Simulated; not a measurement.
## Collinear magnetic orders of 1 ML Co on Re(0001), fcc site, 2 substrate layers

Wanted: the moments of 1 ML Co on Re(0001), fcc site, 2 substrate layers and the energy of each order that was tried.

Program: an electronic-structure code. Level of theory: PBE; plane-wave spin-polarised DFT, collinear, PAW, self-consistent single point; PAW set soft_1. Results are calculated unless marked as measured.

## 1. Starting point

The cell holds 3 atoms: 2 Re and 1 Co. Cell: a = 2.761 Å, b = 2.761 Å, c = 18.322 Å, α = 90.0°, β = 90.0°, γ = 120.0°. pseudomorphic film on a typed substrate lattice, hard-sphere layer spacings, unrelaxed, 14 A of vacuum. Vacuum lies along c.

## 2. Order 1, typed as ferro +

The first start has every moment pointing the same way.

Contents of input.yaml:

```yaml
crystal:
  lattice:
    - [2.7608, 0.0, 0.0]
    - [-1.3804, 2.390923, 0.0]
    - [0.0, 0.0, 18.321546]
  atoms:
    - { symbol: Re, position: [0.0, 0.0, 0.382064] }
    - { symbol: Re, position: [0.666667, 0.333333, 0.503729] }
    - { symbol: Co, position: [0.333333, 0.666667, 0.617936], spin: 2.0 }
magnetization:
  spin_polarized: true
kpoints:
  mp_grid: { grid: [14, 14, 1] }
hamiltonian:
  xc: pbe
  pseudopotentials: { kind: paw, paw: { folder: soft_1 } }
scf:
  occupations: { method: fermi_dirac, width: 0.1 }
  lower_state_search: "off"
checkpoint:
  write: ground.run
  compress: false
  write_wavefunctions: false
  write_every: 100000
output:
  write_density: true
  write_potential: true
  elf: true
  volumetric_format: npy
```

Run with:

```
dft run input.yaml --threads 4 --pin off --max-ram 8192MiB --backend cpu --events-out ev --progress --plain --runs-dir out
```

Numbers of over 12 decimals in the logs are rounded to 6 here.

Output:

```text
Warning: the atoms were moved onto the symmetric positions of the space group found under crystal.symmetry.tolerance 1.0e-5 (fractional; no operation is sought that the atoms, as they stand in a round, miss by more than twice it, and no atom is moved by as much as it), and the run uses the moved positions. Before a round's move an operation carried an atom to 2.76e-6 Å from where it should land, the largest such dist [...]
Engine: dft, aarch64-unknown-linux-gnu
Pseudopotentials: kind: paw
Pseudopotential: Re, paw, valence charge 15, recommended cutoff 420 eV (normal), soft_1/Re.paw
Pseudopotential: Co, paw, valence charge 17, recommended cutoff 420 eV (normal), soft_1/Co.paw
Functional definition: PBE
  parameter kappa = 0.804
  parameter beta = 0.066725
  exchange = pbe_x(kappa = kappa, mu = beta*pi^2/3)
  correlation = pbe_c(beta = beta)
Crystal: 3 atoms, lattice volume = 120.938 Å³
Basis set: ecut = 420 eV, 2359 PW (Γ)
Bands: 30, of which v1, the nominal top of the filled ones, is band 24 counted from 1 (23 counted from 0)
Symmetry: 6 space group operations
Space group: P3m1 (ITA 156), of the structure as read, at distance tolerance 4.9e-5 Å
Magnetic group: BNS 156.49 (UNI 1279), of the structure as read, at distance tolerance 4.9e-5 Å
k-points: 24 of 196 (time reversal used)
Non-local potential: Re, projectors of the file, l = 0: 3, l = 1: 2, l = 2: 2, l = 3: 1
Non-local potential: Co, projectors of the file, l = 0: 3, l = 1: 2, l = 2: 3, l = 3: 1
PAW form: soft (Blöchl's): semilocal exchange-correlation on the pseudo side does not see the compensation charge
PAW one-centre angular grid: Re, 590 points (default); XC on 64 Gauss nodes
PAW one-centre angular grid: Co, 590 points (default); XC on 64 Gauss nodes
Initial density: superposition of atomic densities (neutral atoms: chi_scale 0, normalization atom)
Starting moments: Σ|m| = 2 μB on 1 of 3 sites
Initial wavefunctions: pseudopotential atomic-orbital guess
Functional: x = pbe(κ = 0.804, μ = 0.219515), c = pbe(β = 0.066725)
SCF iter   1: F=—  HF=-26863.968857 eV  |F-HF|=—  |Δ(HF+E_count)|=         —  Δρ=9.25e-2 (↑2.75e-2 ↓9.25e-2)  dr2=3.97e1  dr2_m=1.46e0  M=1.132 μB ∫|m|=1.208 μB  β_m=0.30  ethr=3.10e-3  ⟨swp⟩=8.0  Hψ=7061  notcnv=0
preconditioner: auto → LDOS  [metal: Δε(μ)=0.019 eV  Ē_g=5.538 eV  σ=0.100 eV  W_gap=0.05  n_scr=12 (ndim 8)  ℏωp=16.2 eV  f_vac=0.554  D(μ)=4.67/eV (n_scr^D=20)]
spin=Collinear: LDOS preconditioning applied to the charge; magnetization (m = ρ↑ − ρ↓) channel mixes plain (no charge-response kernel on spin).
SCF iter   2: F=—  HF=-26863.039653 eV  |F-HF|=—  |Δ(HF+E_count)|=   9.29e-1  Δρ=6.83e-2 (↑2.40e-2 ↓6.83e-2)  dr2=3.06e1  dr2_m=6.31e-1  M=1.145 μB ∫|m|=1.233 μB  β_m=0.30  ethr=3.10e-3  ⟨swp⟩=2.4  Hψ=2618  notcnv=0  defer=5
SCF iter   3: F=—  HF=-26862.504940 eV  |F-HF|=—  |Δ(HF+E_count)|=   5.35e-1  Δρ=3.88e-2 (↑1.94e-2 ↓3.88e-2)  dr2=1.61e1  dr2_m=1.21e-1  M=1.251 μB ∫|m|=1.357 μB  β_m=0.30  ethr=3.10e-3  ⟨swp⟩=3.1  Hψ=2391  notcnv=0  defer=5
SCF iter   4: F=—  HF=-26862.263509 eV  |F-HF|=—  |Δ(HF+E_count)|=   2.41e-1  Δρ=1.31e-2 (↑1.31e-2 ↓7.11e-3)  dr2=2.37e-1  dr2_m=8.25e-2  M=1.593 μB ∫|m|=1.713 μB  β_m=1.00  ethr=3.10e-3  ⟨swp⟩=2.2  Hψ=2095  notcnv=0  defer=2
SCF iter   5: F=—  HF=-26862.280501 eV  |F-HF|=—  |Δ(HF+E_count)|=   1.70e-2  Δρ=9.08e-3 (↑4.96e-3 ↓9.08e-3)  dr2=7.24e-2  dr2_m=4.20e-2  M=1.714 μB ∫|m|=1.890 μB  β_m=1.00  ethr=5.05e-4  ⟨swp⟩=2.0  Hψ=2182  notcnv=0  defer=1
SCF iter   6: F=—  HF=-26862.303345 eV  |F-HF|=—  |Δ(HF+E_count)|=   2.28e-2  Δρ=2.13e-3 (↑1.96e-3 ↓2.13e-3)  dr2=1.84e-3  dr2_m=3.34e-3  M=1.754 μB ∫|m|=1.950 μB  β_m=1.00  ethr=1.54e-4  ⟨swp⟩=2.2  Hψ=2364  notcnv=0  defer=1
SCF iter   7: F=—  HF=-26862.324527 eV  |F-HF|=—  |Δ(HF+E_count)|=   2.12e-2  Δρ=3.31e-3 (↑1.22e-3 ↓3.31e-3)  dr2=1.35e-2  dr2_m=4.87e-3  M=1.795 μB ∫|m|=2.004 μB  β_m=1.00  ethr=3.92e-6  ⟨swp⟩=3.3  Hψ=3084  notcnv=0  defer=1
SCF iter   8: F=—  HF=-26862.338913 eV  |F-HF|=—  |Δ(HF+E_count)|=   1.44e-2  Δρ=1.24e-3 (↑7.33e-4 ↓1.24e-3)  dr2=1.15e-3  dr2_m=9.21e-4  M=1.814 μB ∫|m|=2.030 μB  β_m=1.00  ethr=3.92e-6  ⟨swp⟩=2.1  Hψ=2017  notcnv=0  defer=1
SCF iter   9: F=—  HF=-26862.349410 eV  |F-HF|=—  |Δ(HF+E_count)|=   1.05e-2  Δρ=1.67e-3 (↑5.29e-4 ↓1.67e-3)  dr2=3.94e-3  dr2_m=1.25e-3  M=1.834 μB ∫|m|=2.057 μB  β_m=1.00  ethr=2.45e-6  ⟨swp⟩=2.0  Hψ=2588  notcnv=0  defer=1
SCF iter  10: F=—  HF=-26862.355267 eV  |F-HF|=—  |Δ(HF+E_count)|=   5.86e-3  Δρ=5.84e-4 (↑5.84e-4 ↓2.17e-4)  dr2=1.70e-3  dr2_m=6.71e-5  M=1.839 μB ∫|m|=2.066 μB  β_m=1.00  ethr=2.45e-6  ⟨swp⟩=2.0  Hψ=2042  notcnv=0  defer=1
[...]
Mixer restart at iter 13: flushing history
spin-set hold released at iteration 13 (site moments contracting): the magnetisation degrees of freedom join the quasi-Newton model from the next iteration; the mixer history was flushed
SCF iter  14: F=—  HF=-26862.365778 eV  |F-HF|=—  |Δ(HF+E_count)|=   1.82e-3  Δρ=1.09e-3 (↑1.68e-4 ↓1.09e-3)  dr2=3.74e-3  dr2_m=3.90e-4  M=1.880 μB ∫|m|=2.120 μB  β_m=0.65  ethr=2.45e-6  ⟨swp⟩=1.4  Hψ=1520  notcnv=0
SCF iter  15: F=—  HF=-26862.367432 eV  |F-HF|=—  |Δ(HF+E_count)|=   1.65e-3  Δρ=1.46e-3 (↑3.31e-4 ↓1.46e-3)  dr2=6.10e-3  dr2_m=8.37e-4  M=1.890 μB ∫|m|=2.134 μB  β_m=0.55  ethr=2.45e-6  ⟨swp⟩=2.0  Hψ=2540  notcnv=0
SCF iter  16: F=—  HF=-26862.367556 eV  |F-HF|=—  |Δ(HF+E_count)|=   1.24e-4  Δρ=4.07e-4 (↑4.07e-4 ↓9.47e-5)  dr2=5.48e-4  dr2_m=2.94e-5  M=1.894 μB ∫|m|=2.144 μB  β_m=0.91  ethr=2.45e-6  ⟨swp⟩=2.0  Hψ=1700  notcnv=0
SCF iter  17: F=—  HF=-26862.367899 eV  |F-HF|=—  |Δ(HF+E_count)|=   3.43e-4  Δρ=4.31e-4 (↑8.17e-5 ↓4.31e-4)  dr2=1.98e-4  dr2_m=3.95e-5  M=1.895 μB ∫|m|=2.147 μB  β_m=0.96  ethr=1.17e-6  ⟨swp⟩=2.0  Hψ=2352  notcnv=0
SCF iter  18: F=—  HF=-26862.367919 eV  |F-HF|=—  |Δ(HF+E_count)|=   2.02e-5  Δρ=3.22e-4 (↑2.20e-4 ↓3.22e-4)  dr2=2.26e-4  dr2_m=3.46e-6  M=1.898 μB ∫|m|=2.150 μB  β_m=0.69  ethr=4.21e-7  ⟨swp⟩=2.6  Hψ=2682  notcnv=0
SCF iter  19: F=—  HF=-26862.367899 eV  |F-HF|=—  |Δ(HF+E_count)|=   2.02e-5  Δρ=1.88e-4 (↑1.21e-4 ↓1.88e-4)  dr2=7.51e-5  dr2_m=1.44e-6  M=1.897 μB ∫|m|=2.149 μB  β_m=0.66  ethr=4.21e-7  ⟨swp⟩=1.7  Hψ=1622  notcnv=0
SCF iter  20: F=—  HF=-26862.367896 eV  |F-HF|=—  |Δ(HF+E_count)|=   3.28e-6  Δρ=5.80e-5 (↑3.97e-5 ↓5.80e-5)  dr2=7.54e-6  dr2_m=1.33e-7  M=1.896 μB ∫|m|=2.148 μB  β_m=0.70  ethr=1.60e-7  ⟨swp⟩=1.9  Hψ=1676  notcnv=0
SCF iter  21: F=—  HF=-26862.367895 eV  |F-HF|=—  |Δ(HF+E_count)|=   8.90e-7  Δρ=5.90e-6 (↑3.91e-6 ↓5.90e-6)  dr2=1.16e-7  dr2_m=5.03e-9  M=1.896 μB ∫|m|=2.148 μB  β_m=0.81  ethr=2.13e-10  ⟨swp⟩=4.8  Hψ=6434  notcnv=0
SCF iter  22: F=-26862.367895 eV  HF=-26862.367895 eV  |F-HF|=2.61e-8  |Δ(HF+E_count)|=   1.67e-8  Δρ=2.72e-6 (↑7.45e-7 ↓2.72e-6)  dr2=2.81e-8  dr2_m=1.80e-9  M=1.896 μB ∫|m|=2.148 μB  ethr=2.13e-10  ⟨swp⟩=3.9  Hψ=3456  notcnv=0
SCF 1 converged in 22 iterations: F = -26862.367895 eV  dr2 = 2.81e-8
  greatest PAW one-centre occupation: 1.001 electrons in one spin orbital (limit 2), on the Co atom at site 2 (counted from 0), in its partial waves of l = 1
WARN: The output density's exchange-correlation potential varies sharply where the density is thin. Do not read a vacuum level from v_tot or v_xc, or from such a field of the output density. On a cell that repeats whose density bears no net charge and no dipole along the vacuum's axis use v_es (v_loc + v_h of the components); under efield.dipole_correction with no amplitude use v_es + v_field, which holds any externa [...]
SCF converged after 22 iterations
Magnetization: 1.8961 μB (24.4481 up, 22.5519 down)
Absolute magnetization: 2.1491 μB (∫|ρ↑−ρ↓|, with the PAW one-centre terms)
Spin contamination: 0.1505 ħ² per cell (⟨S²⟩ above its minimum at these occupations)
Per-site moments (μB) at R_I (Å): [(0.128763, 1.130394), (0.075921, 1.085041), (1.724074, 1.085041)]
Free energy (F): -26862.367895 eV
Harris-Foulkes:  -26862.367895 eV  (|F-HF|=2.61e-8)
Internal energy: -26862.249283 eV  (E = F + TS)
E sigma→0 (E₀):  -26862.308589 eV
Entropy (-TS):   -0.118612 eV (-39.537 meV/atom)
Fermi energy:    4.496643 eV
--- Per-component energies (eV) ---
  E_band       = -1207.942863
  E_kinetic    = 1327.799455
  E_local      = -44477.922024  (includes V_loc(G=0)·N_el)
  E_nonlocal   = 598.526763
  E_hartree    = 21447.978546
  E_xc         = -799.453599
  E_vxc        = -690.943727  (∫ρ·V_xc dr)
  E_paw        = -18983.037349  (= ΣΔE_a)
  E_vpaw       = -861.352343  (= ΣTr[D̂ρ^β])
  E_aug_tail   = 0.000089  (compensation charges beyond the density's cutoff)
  E_ewald      = 14023.858836
  E_smearing   = -0.118612  (= −TS)
  E_closure    = -0.000000  (closes the sum)
  Σ components = -26862.367895   (vs F -26862.367895, Δ=0.00e0)
--- Band table (eV; the first three rows and the last of 48) ---
  k-point 0 ↑: bands = [... 20 lower, 2.5104, 3.1840, 3.1840, 3.5684, 3.5684, 3.8101, 5.1021, 5.8177, ... 2 higher]
  k-point 1 ↑: bands = [... 20 lower, 2.6577, 3.0193, 3.2258, 3.3149, 3.6767, 3.9829, 4.8992, 5.7414, ... 2 higher]
  k-point 2 ↑: bands = [... 20 lower, 2.6541, 2.7210, 3.0128, 3.6944, 3.8136, 4.0549, 4.7801, 5.6066, ... 2 higher]
  k-point 23 ↓: bands = [... 20 lower, 3.6026, 3.7784, 4.8236, 5.2330, 5.6164, 6.6432, 6.9820, 9.6461, ... 2 higher]
```

Run time: 8.4 s. Hardware: 4 threads of Arm Neoverse V2, shared host; peak memory 0.49 GiB; 31 s of CPU time.

Site moment by atom:

| atom | site moment (μB) |
| --- | --- |
| Re1 | 0.13 |
| Re2 | 0.08 |
| Co3 | 1.72 |

The run ends ferromagnetic, with moments up to 1.72 μB.

Spin density in the ca plane at fractional y = 0.000, with atoms of Re within 0.2 Å of it.

Ten even steps from '0' (-0.02 e/Å³) to '9' (0.12 e/Å³), each cell a mean:
```
11111111111111133332112210000001111111111111
11111111111111133232112100110011111111111111
11111111111111121122223100353111111111111111
11111111111111111111123100496211111111111111
11111111111111111111123100474211111111111111
11111111111111122232122100231111111111111111
11111111111111133342112210100011111111111111
11111111111111123221111210000001111111111111
```
Columns run along c (18.3 Å), rows up along a (2.8 Å). Atoms in or near the plane, at fractional coordinates: Re at (0.38, 0.00).

Valence density in the ca plane at fractional y = 0.000, with atoms of Re within 0.2 Å of it. It is the smooth field of the valence electrons, not physical close to the nuclei.

Values in e/Å³, 5 rows by 16 columns, each cell a mean:
```
0.0 0.0 0.0 0.0 0.0 1.9 4.1 0.4 0.3 0.2 0.1 0.0 0.0 0.0 0.0 0.0
0.0 0.0 0.0 0.0 0.0 0.5 0.9 0.5 0.7 0.4 0.3 0.0 0.0 0.0 0.0 0.0
0.0 0.0 0.0 0.0 0.0 0.3 0.4 0.6 1.0 0.6 0.4 0.0 0.0 0.0 0.0 0.0
0.0 0.0 0.0 0.0 0.0 0.8 1.8 0.5 0.5 0.3 0.2 0.0 0.0 0.0 0.0 0.0
0.0 0.0 0.0 0.0 0.0 2.4 4.9 0.4 0.3 0.2 0.1 0.0 0.0 0.0 0.0 0.0
```
Columns run along c (18.3 Å), rows up along a (2.8 Å). Atoms in or near the plane, at fractional coordinates: Re at (0.38, 0.00).

ELF in the ca plane at fractional y = 0.000, with atoms of Re within 0.2 Å of it. It is the smooth field of the valence electrons, not physical close to the nuclei.

Values, 5 rows by 16 columns, each cell a mean:
```
0.00 0.00 0.00 0.02 0.08 0.41 0.59 0.36 0.33 0.25 0.29 0.15 0.02 0.00 0.00 0.00
0.00 0.00 0.00 0.02 0.16 0.30 0.34 0.31 0.30 0.22 0.18 0.11 0.01 0.00 0.00 0.00
0.00 0.00 0.00 0.03 0.21 0.39 0.33 0.30 0.35 0.24 0.17 0.09 0.01 0.00 0.00 0.00
0.00 0.00 0.00 0.02 0.13 0.31 0.44 0.32 0.28 0.22 0.21 0.12 0.01 0.00 0.00 0.00
0.00 0.00 0.00 0.01 0.07 0.45 0.57 0.37 0.37 0.28 0.33 0.16 0.02 0.00 0.00 0.00
```
Columns run along c (18.3 Å), rows up along a (2.8 Å). Atoms in or near the plane, at fractional coordinates: Re at (0.38, 0.00).

## 3. Order 2, typed as antiferro q=(0,1/2,0) +−

Wavevectors q are in fractions of the reciprocal vectors of the first cell as typed.

Now an order with opposed moments, at the same cutoff and smearing.

The cell is doubled to 6 atoms to hold this order.

input.yaml, the sections that differ from step 2:

```yaml
crystal:
  lattice:
    - [2.7608, 0.0, 0.0]
    - [-2.7608, 4.781846, 0.0]
    - [0.0, 0.0, 18.321546]
  atoms:
    - { symbol: Re, position: [0.0, 0.0, 0.382064] }
    - { symbol: Re, position: [0.0, 0.5, 0.382064] }
    - { symbol: Re, position: [0.666667, 0.1666665, 0.503729] }
    - { symbol: Re, position: [0.666667, 0.6666665, 0.503729] }
    - { symbol: Co, position: [0.333333, 0.3333335, 0.617936], spin: 2.0 }
    - { symbol: Co, position: [0.333333, 0.8333335, 0.617936], spin: -2.0 }
kpoints:
  mp_grid: { grid: [14, 7, 1] }
# magnetization, hamiltonian, scf, checkpoint: as in step 2
# output: removed
```

Output:

```text
[...]
Crystal: 6 atoms, lattice volume = 241.876 Å³
Basis set: ecut = 420 eV, 4719 PW (Γ)
Bands: 59, of which v1, the nominal top of the filled ones, is band 47 counted from 1 (46 counted from 0)
Symmetry: 2 space group operations
[...]
k-points: 32 of 98 (time reversal used)
[...]
Starting moments: Σ|m| = 4 μB on 2 of 6 sites
Starting magnetic order: antiferromagnet; a translation exchanges its spin sublattices: spin-degenerate at every k-point
[...]
SCF iter   1: F=—  HF=-53727.861622 eV  |F-HF|=—  |Δ(HF+E_count)|=         —  Δρ=7.45e-2 (↑7.45e-2 ↓7.45e-2)  dr2=8.95e1  dr2_m=3.85e0  M=0.000 μB ∫|m|=1.889 μB  β_m=0.30  ethr=3.10e-3  ⟨swp⟩=8.5  Hψ=8422  notcnv=0  defer=13
[...]
SCF iter  16: F=—  HF=-53724.562984 eV  |F-HF|=—  |Δ(HF+E_count)|=   4.45e-4  Δρ=9.40e-4 (↑9.40e-4 ↓9.40e-4)  dr2=1.49e-2  dr2_m=7.10e-4  M=0.000 μB ∫|m|=3.461 μB  β_m=0.30  ethr=3.16e-7  ⟨swp⟩=2.0  Hψ=2449  notcnv=0  defer=13
[...]
spin-set hold released at iteration 16 (site moments' squared step at or under half its running peak, from the soft ceiling on): the magnetisation degrees of freedom join the quasi-Newton model from the next iteration; the mixer history was flushed
SCF iter  17: F=—  HF=-53724.564710 eV  |F-HF|=—  |Δ(HF+E_count)|=   1.73e-3  Δρ=1.11e-3 (↑1.11e-3 ↓1.11e-3)  dr2=1.87e-2  dr2_m=1.34e-3  M=0.000 μB ∫|m|=3.478 μB  β_m=0.65  ethr=3.16e-7  ⟨swp⟩=2.0  Hψ=3358  notcnv=0  defer=13
[...]
SCF iter  26: F=-53724.566867 eV  HF=-53724.566867 eV  |F-HF|=7.58e-9  |Δ(HF+E_count)|=   4.86e-9  Δρ=3.03e-6 (↑3.03e-6 ↓3.03e-6)  dr2=2.17e-8  dr2_m=7.84e-9  M=0.000 μB ∫|m|=3.546 μB  ethr=1.06e-10  ⟨swp⟩=1.9  Hψ=4374  notcnv=0
SCF 1 converged in 26 iterations: F = -53724.566867 eV  dr2 = 2.17e-8
[...]
SCF converged after 26 iterations
Magnetization: 0.0000 μB (47.0000 up, 47.0000 down)
Absolute magnetization: 3.5558 μB (∫|ρ↑−ρ↓|, with the PAW one-centre terms)
[...]
Per-site moments (μB) at R_I (Å): [(0.028590, 1.130394), (-0.028590, 1.130394), (-0.00403371, 1.085040), (0.00403371, 1.085040), (1.548879, 1.085040), (-1.548879, 1.085040)]
Free energy (F): -53724.566867 eV
[...]
Internal energy: -53724.250859 eV  (E = F + TS)
E sigma→0 (E₀):  -53724.408863 eV
Entropy (-TS):   -0.316008 eV (-52.668 meV/atom)
Fermi energy:    4.482582 eV
[...]
```

It took 18 s on 4 threads; peak memory 0.9 GiB.

Site moment by atom:

| atom | site moment (μB) |
| --- | --- |
| Re1 | 0.03 |
| Re2 | -0.03 |
| Re3 | 0.00 |
| Re4 | 0.00 |
| Co5 | 1.55 |
| Co6 | -1.55 |

The run ends antiferromagnetic, with moments up to 1.55 μB, 28.2 meV an atom above the first run in free energy.

## 4. Energies of the orders

Lowest of the starts tried; no proof of the ground state. Ranking, by row:

| typed order | final state | order kept | energy over the lowest (meV an atom) | energy (meV a magnetic atom) | largest moment (μB) | net moment (μB a cell) | atoms |
| --- | --- | --- | --- | --- | --- | --- | --- |
| ferro + | ferromagnetic | yes | 0 | 0 | 1.724 | 1.896 | 3 |
| antiferro q=(0,1/2,0) +- | antiferromagnetic | yes | 28.15 | 84.46 | 1.549 | 0 | 6 |

## 5. What came out

* lowest state found: ferromagnetic (typed ferro +)
* largest site moment in that state: 1.72 μB
* net moment a cell in that state: 1.9 μB
* next state: antiferromagnetic, 84.5 meV a magnetic atom higher

What this shows: Of the runs that finished, the ferromagnetic state from the start «ferro +» lies lowest, with moments up to 1.72 μB, 84 meV a magnetic atom below the next, an antiferromagnetic state. These are free energies at a smearing of 0.1 eV.

To bear in mind: Only free energies at a smearing of 0.1 eV are compared; with states at the Fermi level the differences shift at zero width. Only the starts of this study were tried, which is no proof of the ground state: further patterns and wavevectors are not in the ranking. The program's own search for lower states was off in the run that this rests on.

[Logs and program files are shortened in this print: banners, set-up blocks, solver, clock and traceback lines can be left out without a mark of their own.]

[Logs are printed without paths, hosts, clocks, repeated set-up lines and the standing remarks that a program may print on its own settings, such as how far it seeks lower states.]

[Hosts, paths, dates, database ids (printed as entryN), source tags and the programs' standing remarks are cut or masked in the printed files.]

[Where a cell is said to come from a database of computed structures, the database is the Materials Project.]
